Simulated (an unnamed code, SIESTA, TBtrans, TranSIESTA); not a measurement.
# Green-function transport: 2 layers of CaO(001) between Li(100) leads (relaxed at zero bias, lead layers held), part 3 of 3

A study of how the conductance of 2 layers of CaO(001) between Li(100) leads (relaxed at zero bias, lead layers held) changes with the level of theory. The current runs along the third cell vector; the first and last atoms are layers of the leads.

SIESTA 5.4.2, the unnamed code, TranSIESTA 5.4.2 and TBtrans 5.4.2; PBE, numerical atomic orbitals (DZP), PseudoDojo norm-conserving files converted to PSML; other levels are named step by step (the session's first sound run).

So far, transmission at the Fermi level: step 3 (the same cell by plane waves, PBE) 0.0755; step 6 (TBtrans, PBE PseudoDojo norm-conserving, case PBE, DZP) 0.0236; step 8 (TBtrans, PBE PseudoDojo norm-conserving, case basis SZ) 0.0853; step 10 (TBtrans, PBE PseudoDojo norm-conserving, case basis TZP) 0.0248; step 12 (TBtrans, LDA PseudoDojo norm-conserving, case functional LDA) 0.0281.

## (13) The junction at zero bias, case basis DZ

This step: PBE, numerical atomic orbitals (DZ), PseudoDojo norm-conserving files converted to PSML; open system by non-equilibrium Green functions (TranSIESTA 5.4.2).

Changed here: basis DZ. A smaller basis is cheaper as a rule and a larger one more complete; the conductance shows what that is worth. The electrode was run again at this level first.

File DEV.fdf:

```
SystemLabel DEV
NumberOfAtoms 16
NumberOfSpecies 3
%block ChemicalSpeciesLabel
  1 3 Li
  2 8 O
  3 20 Ca
%endblock ChemicalSpeciesLabel
LatticeConstant 1.0 Ang
%block LatticeVectors
  3.440000 0.000000 0.000000
  0.000000 3.440000 0.000000
  0.000000 0.000000 25.340000
%endblock LatticeVectors
AtomicCoordinatesFormat Ang
%block AtomicCoordinatesAndAtomicSpecies
  0.000000 0.000000 0.860000 1
  1.720000 1.720000 2.580000 1
  0.000000 0.000000 4.300000 1
  1.720000 1.720000 6.020000 1
  -0.000000 0.000000 7.689416 1
  1.720000 1.720000 9.483070 1
  1.720000 1.720000 11.445445 2
  0.000000 0.000000 11.416645 3
  -0.000000 0.000000 13.894557 2
  1.720000 1.720000 13.923353 3
  -0.000000 0.000000 15.856931 1
  1.720000 1.720000 17.650584 1
  0.000000 0.000000 19.320000 1
  1.720000 1.720000 21.040000 1
  0.000000 0.000000 22.760000 1
  1.720000 1.720000 24.480000 1
%endblock AtomicCoordinatesAndAtomicSpecies
XC.Functional GGA
XC.Authors PBE
PAO.BasisSize DZ
PAO.EnergyShift 0.01 Ry
PAO.SplitNorm 0.15
Mesh.Cutoff 300 Ry
ElectronicTemperature 300 K
Spin non-polarized
MaxSCFIterations 200
SCF.MustConverge true
SCF.DM.Tolerance 0.002
SCF.H.Tolerance 0.03 eV
TS.SCF.DM.Tolerance 0.0001
TS.SCF.H.Tolerance 2.205e-04 Ry
SCF.Mixer.Method Pulay
SCF.Mixer.Weight 0.05
SCF.Mixer.History 10
WriteMullikenPop 1
PAO.Polarization.NonPerturbative true
%block kgrid.MonkhorstPack
  8 0 0 0.0
  0 8 0 0.0
  0 0 2 0.0
%endblock kgrid.MonkhorstPack
%block TS.Elecs
  Left
  Right
%endblock TS.Elecs
%block TS.Elec.Left
  HS ELEC.TSHS
  DM-init bulk
  chemical-potential Left
  semi-inf-direction -A3
  electrode-position 1
  bulk true
  Eta 0.0001 eV
  Out-of-core true
  tbt.Out-of-core false
%endblock TS.Elec.Left
%block TS.Elec.Right
  HS ELEC.TSHS
  DM-init bulk
  chemical-potential Right
  semi-inf-direction +A3
  electrode-position end -1
  bulk true
  Eta 0.0001 eV
  Out-of-core true
  tbt.Out-of-core false
%endblock TS.Elec.Right
%block TS.ChemPots
  Left
  Right
%endblock TS.ChemPots
%block TS.ChemPot.Left
  mu V/2
  contour.eq
    begin
      C-Left
      T-Left
    end
%endblock TS.ChemPot.Left
%block TS.Contour.C-Left
  part circle
  from -70.0 eV + V/2 to -10 kT + V/2
  points 40
  method g-legendre
%endblock TS.Contour.C-Left
%block TS.Contour.T-Left
  part tail
  from prev to inf
  points 10
  method g-fermi
%endblock TS.Contour.T-Left
%block TS.ChemPot.Right
  mu -V/2
  contour.eq
    begin
      C-Right
      T-Right
    end
%endblock TS.ChemPot.Right
%block TS.Contour.C-Right
  part circle
  from -70.0 eV - V/2 to -10 kT - V/2
  points 40
  method g-legendre
%endblock TS.Contour.C-Right
%block TS.Contour.T-Right
  part tail
  from prev to inf
  points 10
  method g-fermi
%endblock TS.Contour.T-Right
TS.Elecs.Neglect.Principal true
TS.Contours.Eq.Pole 2.5 eV
%block TS.Contours.nEq
  neq
%endblock TS.Contours.nEq
%block TS.Contour.nEq.neq
  part line
  from -|V|/2 - 5 kT to |V|/2 + 5 kT
  delta 0.02 eV
  method mid-rule
%endblock TS.Contour.nEq.neq
Diag.ParallelOverK true
SaveElectrostaticPotential true
DM.UseSaveDM true
SolutionMethod transiesta
TS.Voltage 0 eV
TS.SCF.dQ.Converge false
TS.Contours.nEq.Eta 0.005 eV
```

The run is started by

```
$ OMP_NUM_THREADS=1 mpirun -n 4 siesta DEV.fdf > dz.scf0.out
```

The open region is not held to a fixed charge; it ends 8.1e-4 electron under neutrality, which is small.

## (14) T(E) at 0 V, case basis DZ

This step: PBE, numerical atomic orbitals (DZ), PseudoDojo norm-conserving files converted to PSML; open system by non-equilibrium Green functions (TBtrans 5.4.2).

File TBT.fdf:

```
TS.Voltage 0 eV
%block TBT.k
  14 0 0 0.0
  0 14 0 0.0
  0 0 1 0.0
%endblock TBT.k
%block TBT.Contour.line
  from -1.02 eV to 1.02 eV
  delta 0.04 eV
  method mid-rule
%endblock TBT.Contour.line
TBT.T.Bulk true
TBT.DOS.Gf true
TBT.T.Eig 0
TBT.Elecs.Eta 0.0001 eV
%include DEV.fdf
```

The run is started by

```
$ OMP_NUM_THREADS=1 mpirun -n 4 tbtrans TBT.fdf > dz.tbt0.out
```

One spin. Transmission against energy, zero at the Fermi level:

| energy (eV) | transmission |
| --- | --- |
| -1.000 | 0.0402 |
| -0.960 | 0.0412 |
| -0.880 | 0.0453 |
| -0.840 | 0.0469 |
| -0.800 | 0.0484 |
| -0.720 | 0.0502 |
| -0.680 | 0.0523 |
| -0.640 | 0.0536 |
| -0.560 | 0.0552 |
| -0.520 | 0.0576 |
| -0.440 | 0.0600 |
| -0.400 | 0.0612 |
| -0.360 | 0.0623 |
| -0.280 | 0.0638 |
| -0.240 | 0.0652 |
| -0.200 | 0.0663 |
| -0.120 | 0.0699 |
| -0.080 | 0.0704 |
| -0.040 | 0.0706 |
| 0.000 | 0.0721 |
| 0.040 | 0.0719 |
| 0.080 | 0.0724 |
| 0.120 | 0.0734 |
| 0.200 | 0.0741 |
| 0.240 | 0.0923 |
| 0.280 | 0.0758 |
| 0.360 | 0.0789 |
| 0.400 | 0.0803 |
| 0.440 | 0.0817 |
| 0.520 | 0.0837 |
| 0.560 | 0.0844 |
| 0.640 | 0.0889 |
| 0.680 | 0.0904 |
| 0.720 | 0.0917 |
| 0.800 | 0.0942 |
| 0.840 | 0.0955 |
| 0.880 | 0.0967 |
| 0.960 | 0.0992 |
| 1.000 | 0.100 |

The conductance is 0.0716 G0, 3.0 times that of the case PBE, DZP. Per area that is a resistance of 0.0213 Ω µm², or 20.1 fΩ m² once the contact resistance of the lead's 1.213 channels (thermal mean) is taken off.

## (15) Levels compared

This step: transmission of one junction over levels of basis, functional and code, with cost (SIESTA post-processed).

The levels are set side by side. They share one geometry, unless a row names other leads, so they differ by the settings that each row names.

Times from shared hosts. Ladder, by row:

| level | program | T at E_F, sum over listed spins | conductance (G0) | r.m.s. of T(E) from the first row | core-minutes, all zero-bias steps |
| --- | --- | --- | --- | --- | --- |
| plane waves | unnamed code | 0.07551 | - | 0 | 4.54 |
| PBE, DZP | TBtrans | 0.02356 | 0.02356 | 0.134 | - |
| basis SZ | TBtrans | 0.08526 | 0.08576 | 0.09244 | - |
| basis TZP | TBtrans | 0.0248 | 0.02482 | 0.133 | - |
| functional LDA | TBtrans | 0.02815 | 0.02816 | 0.1287 | - |
| basis DZ | TBtrans | 0.07208 | 0.07159 | 0.09902 | - |

1e-10 stands for smaller values and for energies where a level's lead has no channel. Transmission against energy, zero at the Fermi level:

| energy (eV) | plane waves | PBE, DZP | basis SZ | basis TZP | functional LDA | basis DZ |
| --- | --- | --- | --- | --- | --- | --- |
| -1.000 | 0.0357 | 0.0139 | 0.0522 | 0.0155 | 0.0159 | 0.0402 |
| -0.920 | 0.0371 | 0.0143 | 0.0552 | 0.0158 | 0.0163 | 0.0435 |
| -0.800 | 0.0388 | 0.0148 | 0.0598 | 0.0164 | 0.0170 | 0.0484 |
| -0.680 | 0.0415 | 0.0156 | 0.0646 | 0.0171 | 0.0180 | 0.0523 |
| -0.600 | 0.0434 | 0.0162 | 0.0675 | 0.0177 | 0.0188 | 0.0551 |
| -0.520 | 0.0452 | 0.0169 | 0.0703 | 0.0184 | 0.0196 | 0.0576 |
| -0.400 | 0.0491 | 0.0181 | 0.0741 | 0.0195 | 0.0212 | 0.0612 |
| -0.280 | 0.0539 | 0.0194 | 0.0779 | 0.0208 | 0.0230 | 0.0638 |
| -0.200 | 0.0583 | 0.0205 | 0.0802 | 0.0218 | 0.0243 | 0.0663 |
| -0.120 | 0.0658 | 0.0217 | 0.0823 | 0.0230 | 0.0258 | 0.0699 |
| 0.000 | 0.0755 | 0.0236 | 0.0853 | 0.0248 | 0.0281 | 0.0721 |
| 0.120 | 0.103 | 0.0256 | 0.0884 | 0.0268 | 0.0307 | 0.0734 |
| 0.200 | 0.120 | 0.0271 | 0.0903 | 0.0283 | 0.0326 | 0.0741 |
| 0.280 | 0.141 | 0.0287 | 0.0922 | 0.0298 | 0.0347 | 0.0758 |
| 0.400 | 0.204 | 0.0314 | 0.0948 | 0.0324 | 0.0378 | 0.0803 |
| 0.520 | 0.220 | 0.0336 | 0.0979 | 0.0347 | 0.0405 | 0.0837 |
| 0.600 | 0.230 | 0.0354 | 0.100 | 0.0366 | 0.0428 | 0.0877 |
| 0.680 | 0.237 | 0.0372 | 0.102 | 0.0384 | 0.0450 | 0.0904 |
| 0.800 | 0.275 | 0.0404 | 0.106 | 0.0416 | 0.0494 | 0.0942 |
| 0.920 | 0.312 | 0.0425 | 0.110 | 0.0436 | 0.0514 | 0.0979 |
| 1.000 | 0.313 | 0.0444 | 0.113 | 0.0457 | 0.0542 | 0.100 |

## (16) Results

| Item | Value |
| --- | --- |
| conductance, PBE, DZP | 0.0236 G₀ |
| conductance, basis SZ | 0.0858 G₀ |
| conductance, basis TZP | 0.0248 G₀ |
| conductance, functional LDA | 0.0282 G₀ |
| conductance, basis DZ | 0.0716 G₀ |
| largest force component left on a free atom in the relaxation shown, at its settings | 0.0326 eV/Å |

**Reading.** The conductance is 0.0236 G0 by PBE, DZP and spans 0.0236 (PBE, DZP) to 0.0858 G0 (basis SZ) over the 5 levels of the ladder counted here; side tests aren't counted. So the choice decides the result. In the case PBE, DZP the junction passes 1.9 % of what the lead's channels allow. Plane waves give T(E_F) = 0.0755 against 0.0236 by PBE, DZP, a ratio of 0.31; the plane-wave run is a periodic cell with wider smearing, so basis and boundary both enter. The transverse mesh and the energy step were not refined, so the conductance is not shown to be converged. TranSIESTA warns that the electrodes have fewer than the 20 k-points along the current that it recommends. The plane-wave run warns that its end layers differ from a bulk lead by over 25 meV. The barrier is strained to the lead's lattice, with one termination and registry; semilocal functionals give it too small a gap. Of the session's 21 records, 7 are not shown: repeated electrode runs and relaxations, cycles of the same form as earlier ones, some side tests of settings, or summaries that rest on unsound runs.

[Logs are printed without paths, hosts, clocks, repeated set-up lines and the standing remarks that a program may print on its own settings, such as how far it seeks lower states.]

[Hosts, paths, dates, database ids (printed as entryN), source tags and the programs' standing remarks are cut or masked in the printed files.]
